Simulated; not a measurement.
# What other settings do to the phonons of Ti2CO2 monolayer, part 2 of 2

Aim: a phonon run on Ti2CO2 monolayer at the usual settings, then tests of other inputs against it.

DFT LDA, scalar-relativistic, plane waves, PAW.

So far. Step 2 (Modes at Γ): Before it was imposed, the acoustic sum rule was missed by 6.3e-5 eV/Å² and the charge sum rule by 0.0032 e. Small misses are needed for a sound result but don't prove that mesh and cutoff are converged. The lowest optical mode is real, 143 cm⁻¹.

**3. The dispersion**

Stability and thermal properties need the whole zone. Linear response on a 4×4×1 q mesh gives force constants as far as a supercell of that size would, and the tensors from the zone-centre run are typed in so that the long-range dipole term is interpolated apart.

Input file input.yaml:

```yaml
crystal:
  lattice:
    - [2.9765392907, 0.0, 0.0]
    - [-1.4882696454, 2.5777586411, 0.0]
    - [0.0, 0.0, 32.6]
  atoms:
    - { symbol: C, position: [0.0, 0.0, 0.3067484663] }
    - { symbol: Ti, position: [0.3333333333, 0.6666666667, 0.3462553649] }
    - { symbol: Ti, position: [0.6666666667, 0.3333333333, 0.2672415676] }
    - { symbol: O, position: [0.6666666667, 0.3333333333, 0.3735501064] }
    - { symbol: O, position: [0.3333333333, 0.6666666667, 0.2399468261] }
  periodic: [true, true, false]
kpoints:
  mp_grid: { grid: [20, 20, 1] }
hamiltonian:
  xc: lda
scf:
  occupations: { method: fixed }
output:
  eigenvalues: true
phonons:
  method: dfpt
  qmesh: [4, 4, 1]
  temperatures: { t_max: 1000, t_step: 50 }
  qpath:
    path:
      - [0.0, 0.0, 0.0]
      - [0.5, 0.0, 0.0]
      - [0.33333333, 0.33333333, 0.0]
      - [0.0, 0.0, 0.0]
    npoints: 10
  isolated: true
  non_analytic_term:
    high_frequency_dielectric_tensor: [[5.3112, 0.0, 0.0], [0.0, 5.3112, 0.0], [0.0, 0.0, 1.1647]]
    born_effective_charges:
      - { species: C, tensor: [[-5.7953, 0.0, 0.0], [0.0, -5.7953, 0.0], [0.0, 0.0, -0.2366]] }
      - { species: Ti, tensor: [[7.0086, 0.0, 0.0], [0.0, 7.0086, 0.0], [0.0, 0.0, 0.4416]] }
      - { species: Ti, tensor: [[7.0086, 0.0, 0.0], [0.0, 7.0086, 0.0], [0.0, 0.0, 0.4416]] }
      - { species: O, tensor: [[-4.111, 0.0, 0.0], [0.0, -4.111, 0.0], [0.0, 0.0, -0.3233]] }
      - { species: O, tensor: [[-4.111, 0.0, 0.0], [0.0, -4.111, 0.0], [0.0, 0.0, -0.3233]] }
    source: "zone-centre run at this cell"
```

Run with:

```
> dft run input.yaml --threads 4 --pin off --max-ram 14336MiB --backend cpu --events-out ev --progress --plain --runs-dir out
```

Numbers of over 12 decimals in the logs are rounded to 6 here.

Output:

```text
Warning: phonons: the dynamical matrix that this run interpolates holds no multipole term above the dipole-dipole one, and a site of this crystal is no centre of inversion, so its interpolated transverse optical and acoustic branches and sound speeds can stay off near Gamma, and the density of states and the thermodynamics with them. What a run solves at a wave vector of phonons.qpoints, Gamma apart, where the deck admits one, is free of this, and under fd what a larger phonons.supercell samples
[...]
Crystal: 5 atoms, lattice volume = 250.133 Å³
Basis set: ecut = 420 eV, 4753 PW (Γ), exchange–correlation on 40×40×450 points (8 copies of the dense FFT grid, shifted against one another)
Bands: 25, of which v1, the nominal top of the filled ones, is band 20 counted from 1 (19 counted from 0)
Symmetry: 12 space group operations
k-points: 44 of 400 (irreducible under 6 space group operations, time reversal used)
[...]
SCF iter   1: F=—  HF=-6259.664266 eV  |F-HF|=—  |Δ(HF+E_count)|=         —  Δρ=7.01e-3  dr2=1.16e-1  ethr=1.77e-3  ⟨swp⟩=6.8  Hψ=6226  notcnv=0  defer=111
[...]
SCF iter  11: F=-6259.636507 eV  HF=-6259.636507 eV  |F-HF|=1.09e-10  |Δ(HF+E_count)|=  1.96e-10  Δρ=5.59e-8  dr2=3.85e-12  ethr=1.00e-12  ⟨swp⟩=22.0  Hψ=10766  notcnv=0
SCF 1 converged in 11 iterations: F = -6259.636507 eV  dr2 = 3.85e-12
[...]
NSCF: frozen V_eff on 44 k-points
[...]
DFPT response loops at q = (0, 0, 0) (fractional): preconditioner auto → none (the input reference at scf.mixing.eps_inf says where Resta's filter doesn't serve); β = 0.50; Broyden in place of MSR1
[...]
SCF converged after 11 iterations
Free energy (F): -6259.636507 eV
[...]
Internal energy: -6259.636507 eV  (E = F + TS)
E sigma→0 (E₀):  -6259.636507 eV
Fermi energy:    -5.994613 eV
[...]
--- Band table (eV; the first three rows and the last of 44) ---
  k-point 0: bands = [... 16 lower, -10.7904, -7.1967, -5.9946, -5.9946, -5.3964, -5.3964, -4.5238, -4.5238, ... 1 higher]
  k-point 1: bands = [... 16 lower, -10.7069, -7.1404, -6.3693, -6.2511, -5.2203, -5.1378, -4.6375, -4.5157, ... 1 higher]
  k-point 2: bands = [... 16 lower, -10.5204, -7.0737, -6.9902, -6.6455, -5.2032, -4.7961, -4.5573, -4.4273, ... 1 higher]
  k-point 43: bands = [... 16 lower, -10.2806, -9.3000, -8.9646, -8.8953, -4.8668, -4.3999, -4.3946, -3.5224, ... 1 higher]
--- Phonons (Γ-DFPT): 10 representative perturbations + reference (Σ response iterations 51) ---
  ASR residual: 6.418e-5 → 0.000e0 eV/Å²; symmetrization residual: 8.637e-6 eV/Å²
[...]
ASR residual per site (eV/Å²): 6.42e-5 2.36e-5 2.13e-5 4.50e-5 4.32e-5
[...]
--- Phonons (arbitrary-q DFPT): 4 irreducible q on the 4×4×1 mesh ---
  q = [0.0000, 0.0000, 0.0000] (star 1, of the zone-centre solve; hermiticity 6.19e-7, symmetrization 4.87e-11, taken by the last average 1.04e-7): -0.00 -0.00 -0.00 142.76 142.76 279.07 279.07 295.94 447.01 447.01 540.19 540.19 601.57 612.16 782.05
  q = [0.0000, 0.2500, 0.0000] (star 6, 15 solved perturbations on 210 of 400 k-point pairs; hermiticity 3.92e-7, symmetrization 1.32e-8, taken by the last average 1.46e-7): 132.73 146.38 182.71 251.74 261.50 310.15 349.41 383.75 418.89 499.29 552.24 563.37 577.95 695.54 741.38
[...]
q = [0.2500, 0.2500, 0.0000] (star 6, 10 solved perturbations in 3050 linear systems a pass and spin channel, the states on 400 of 400 k-point pairs; hermiticity 2.51e-7, symmetrization 4.24e-11, taken by the last average 7.54e-8): 157.47 211.82 217.11 294.06 344.06 390.12 431.07 437.97 449.13 458.24 533.85 541.36 614.38 682.46 698.72
  sum rule: each row above includes the acoustic sum rule's correction from the zone centre's row sums; it moved no ω² by more than (1.21 cm⁻¹)²
  mesh force constants: q→R imaginary residual 2.55e-18; ASR residual 6.418e-5 → 0.000e0 eV/Å²; symmetrization residual 1.066e-14 eV/Å²
  interpolated dispersion: 31 rows × 15 modes
  density of states and harmonic sums: on the 24×24×1 q-mesh, interpolated from the force constants of a 4×4×1 supercell (with the dipole–dipole term of supplied tensors)
  largest difference from the sums on the solved wave vectors: F 3.60e-2 eV, S 5.20e-5 and C_V 1.54e-5 eV/K
  zero-point energy: 0.386473 eV/cell   skipped modes (ω ≤ 0): 3   left out of the sums: 3.47e-4 of the cell's modes: C_V's classical limit lies that fraction below 3 k_B per atom; for a crystal, a wire or a layer, F and S can be off by more, and a phonons.interpolated_qmesh denser along its periods is the remedy for the sampling
```

It took 30 min on 4 threads of Arm Neoverse V1, shared host; peak memory 4.8 GiB; 2 h of CPU time.

Numbers from this step:

* gap on the k-mesh: 0.2653 eV
* sum-rule residual before enforcement: 6.42e-5 eV/Å²
* lowest frequency on the path: 0 cm⁻¹
* highest frequency on the path or at a solved wavevector: 782.0 cm⁻¹
* mean frequency: 414.4 cm⁻¹
* lowest optical zone-centre mode: 142.8 cm⁻¹
* lowest mode on the q mesh (acoustic modes at Γ apart): 132.7 cm⁻¹
* zero-point energy per atom: 77.29 meV
* heat capacity at 300 K: 17.80 J/(mol atoms K)
* vibrational entropy at 300 K: 14.83 J/(mol atoms K)

Frequencies (cm⁻¹) solved at each irreducible wavevector; negative means imaginary. Frequencies by wavevector, by row:

```
q in reciprocal lattice units  star  mode 1  mode 2  mode 3  mode 4  mode 13  mode 14  mode 15
                        0 0 0     1       0       0       0   142.8    601.6    612.2      782
                     0 0.25 0     6   132.7   146.4   182.7   251.7      578    695.5    741.4
                     0 -0.5 0     3   181.1   186.7   199.8   206.8    574.7    652.7    733.2
                  0.25 0.25 0     6   157.5   211.8   217.1   294.1    614.4    682.5    698.7
```

Symmetry leaves 4 wavevectors to solve. The lowest mode among them, the acoustic zeros apart, lies at q = (0, 0.25, 0) and is real, 133 cm⁻¹.

**4. Test: Raman on, field off**

The change under test: Raman on, field off. Against the base run the input also has no q mesh, a 18×18×1 k mesh and a cap on SCF iterations.

input.yaml, the sections that differ from step 3:

```yaml
kpoints:
  mp_grid: { grid: [18, 18, 1] }
scf:
  occupations: { method: fixed }
  max_iter: 80
phonons:
  method: dfpt
  dielectric: false
  raman: true
# crystal, hamiltonian, output: as in step 3
```

Output:

```text
Error: invalid value for `phonons.raman`: set without dielectric: true under method: dfpt — Raman tensors are formed of the response to a field; remove raman, or set dielectric: true
```

Run time: 0.03 s. Hardware: 4 threads; peak memory 0.032 GiB.

The program refused the input before any cycle.

The program's message: “Error: invalid value for `phonons.raman`: set without dielectric: true under method: dfpt — Raman tensors are formed of the response to a field; remove raman, or set dielectric: true”

The fault put into the input: Raman tensors without the field response.

**5. Test: cold smearing 0.2 eV**

The change under test: cold smearing 0.2 eV. Smearing changes how the states near the Fermi level or the gap screen a displacement. Against the base run the input also has a 2×2×1 q mesh, no typed dielectric and Born tensors and a 18×18×1 k mesh.

input.yaml: that of step 4 with these lines changed.

```diff
@@ -17,4 +17,3 @@
 scf:
-  occupations: { method: fixed }
-  max_iter: 80
+  occupations: { method: cold, width: 0.2 }
 output:
@@ -23,3 +22,10 @@
   method: dfpt
-  dielectric: false
-  raman: true
+  qmesh: [2, 2, 1]
+  temperatures: { t_max: 1000, t_step: 50 }
+  qpath:
+    path:
+      - [0.0, 0.0, 0.0]
+      - [0.5, 0.0, 0.0]
+      - [0.33333333, 0.33333333, 0.0]
+      - [0.0, 0.0, 0.0]
+    npoints: 10
```

Output:

```text
[...]
Crystal: 5 atoms, lattice volume = 250.133 Å³
Basis set: ecut = 420 eV, 4753 PW (Γ), exchange–correlation on 40×40×450 points (8 copies of the dense FFT grid, shifted against one another)
Bands: 25, of which v1, the nominal top of the filled ones, is band 20 counted from 1 (19 counted from 0)
Symmetry: 12 space group operations
k-points: 37 of 324 (irreducible under 6 space group operations, time reversal used)
[...]
SCF iter   1: F=—  HF=-6259.664141 eV  |F-HF|=—  |Δ(HF+E_count)|=         —  Δρ=7.07e-3  dr2=1.18e-1  ethr=1.77e-3  ⟨swp⟩=9.3  Hψ=6184  notcnv=0
[...]
SCF iter  12: F=-6259.636309 eV  HF=-6259.636309 eV  |F-HF|=7.28e-12  |Δ(HF+E_count)|=  1.14e-10  S|Δr|=    0.00e0  Δρ=4.76e-8  dr2=4.27e-12  ethr=1.00e-12  ⟨swp⟩=11.9  Hψ=8149  notcnv=0
SCF 1 converged in 12 iterations: F = -6259.636309 eV  dr2 = 4.27e-12
[...]
WARN: eigensolver did not converge (k=20): 1 band(s) unlocked after 2 eigensolves, warm-restarted (20 sweeps on the last) at ethr=1.23e-12 eV (storage-precision floor; scheduled 1.00e-12 eV) (lowest unlocked band 24, counted from 0; max residual 4.92e-6 eV among the unlocked bands, 4.92e-6 eV over every band; other slots of this pass that fall short are told together in one closing line; warning suppressed until the next SCF loop or pass starts)
WARN: eigensolver did not converge in 5 slots of this pass, the one above among them; of largest residual over every band (k=25): 1 band(s) unlocked (lowest unlocked band 24, counted from 0; max residual 1.78e-3 eV among the unlocked bands, 1.78e-3 eV over every band); of lowest unlocked band (k=20): band 24
[...]
SCF converged after 12 iterations
Stability not checked: this state was not tested for a lower state beside it, because cold or Methfessel-Paxton smearing, or corrected tetrahedra, fill the levels in a way that the test cannot read (fill_not_monotonic; see scf.lower_state_search)
Free energy (F): -6259.636309 eV
[...]
Internal energy: -6259.636566 eV  (E = F + TS)
E sigma→0 (E₀):  -6259.636394 eV
Entropy (-TS):   0.000257 eV (0.051 meV/atom)
Fermi energy:    -5.930780 eV
Step filling:    the computed levels leave a gap of 0.2667 eV = 1.3 smearing widths at the electron count; against every level under it full and every level over it empty, smearing changes F+E_penalty+E_count by +0.066 meV and its σ→0 estimate by -0.020 meV
[...]
--- Band table (eV; the first three rows and the last of 37) ---
  k-point 0: bands = [... 16 lower, -10.7909, -7.1981, -5.9965, -5.9965, -5.3968, -5.3968, -4.5241, -4.5241, ... 1 higher]
  k-point 1: bands = [... 16 lower, -10.6900, -7.1303, -6.4374, -6.2957, -5.2041, -5.0960, -4.6420, -4.5129, ... 1 higher]
  k-point 2: bands = [... 16 lower, -10.4740, -7.2049, -7.0045, -6.7320, -5.2269, -4.7505, -4.5178, -4.3767, ... 1 higher]
  k-point 36: bands = [... 16 lower, -10.2851, -9.2863, -8.9574, -8.9574, -4.8510, -4.4109, -4.4109, -3.5173, ... 1 higher]
[...]
ASR residual: 6.188e-5 → 0.000e0 eV/Å²; symmetrization residual: 1.137e-5 eV/Å²
[...]
ASR residual per site (eV/Å²): 3.69e-5 1.76e-5 1.77e-5 5.93e-5 6.19e-5
[...]
--- Phonons (arbitrary-q DFPT): 2 irreducible q on the 2×2×1 mesh ---
[...]
interpolated dispersion: 31 rows × 15 modes
[...]
```

It took 8.4 min on 4 threads; peak memory 1.6 GiB.

This step gave:

```
gap on the k-mesh                                       : 0.2667 eV
sum-rule residual before enforcement                    : 6.19e-5 eV/Å²
lowest frequency on the path                            : -6.351 cm⁻¹
highest frequency on the path or at a solved wavevector : 781.9 cm⁻¹
highest optical mode at the zone centre (no LO-TO term) : 781.9 cm⁻¹
lowest optical zone-centre mode                         : 142.3 cm⁻¹
lowest mode on the q mesh (acoustic modes at Γ apart)   : 142.3 cm⁻¹
```

Frequencies (cm⁻¹) solved at each irreducible wavevector; negative means imaginary. Frequencies by wavevector, by row:

```
q in reciprocal lattice units  star  mode 1  mode 2  mode 3  mode 4  mode 13  mode 14  mode 15
                        0 0 0     1       0       0       0   142.3    601.7    612.3    781.9
                     0 -0.5 0     3   181.2   187.2   200.3   208.9    574.1    652.8    733.1
```

Without the LO-TO term. Patterns of degenerate modes are one choice out of their space. The modes at Γ (shares of kinetic energy by element, %):

```
mode  frequency (cm⁻¹)  symmetry  C %  Ti %  O %
   1               0.0  acoustic    9    69   23
   2               0.0  acoustic    9    69   23
   3               0.0  acoustic    9    69   23
   4             142.3        Eg    0    88   12
   5             142.3        Eg    0    88   12
   6             289.2        Eu   22    31   47
   7             289.2        Eu   22    31   47
   8             295.3       A1g    0    67   33
   9             444.0        Eg    0    12   88
  10             444.0        Eg    0    12   88
  11             541.1        Eu   70     0   30
  12             541.1        Eu   70     0   30
  13             601.7       A2u    1    23   77
  14             612.3       A1g    0    33   67
  15             781.9       A2u   91     9    0
```

With cold smearing 0.2 eV the modes at Γ move by up to 11.6 cm⁻¹.

**6. Outcome**

- highest optical mode at the zone centre (no LO-TO term), base: 782 cm⁻¹
- lowest optical zone-centre mode, base: 143 cm⁻¹
- highest optical mode at the zone centre (no LO-TO term), cold smearing 0.2 eV: 782 cm⁻¹
- lowest optical zone-centre mode, cold smearing 0.2 eV: 142 cm⁻¹

**Reading.** With Raman on, field off the run was refused at the start: Raman tensors without the field response. With cold smearing 0.2 eV the modes at Γ move by up to 11.6 cm⁻¹. In a sheet or slab the interpolated bending branch near Γ is rough, since the rotational sum rule isn't imposed. Dielectric tensors refer to the cell with its vacuum. The starting cell was built on a prototype and not taken from a measurement. These are harmonic frequencies at zero temperature: anharmonic shifts, linewidths and thermal expansion are left out.

[Logs are printed without paths, hosts, clocks, repeated set-up lines and the standing remarks that a program may print on its own settings, such as how far it seeks lower states.]

[Hosts, paths, dates, database ids (printed as entryN), source tags and the programs' standing remarks are cut or masked in the printed files.]
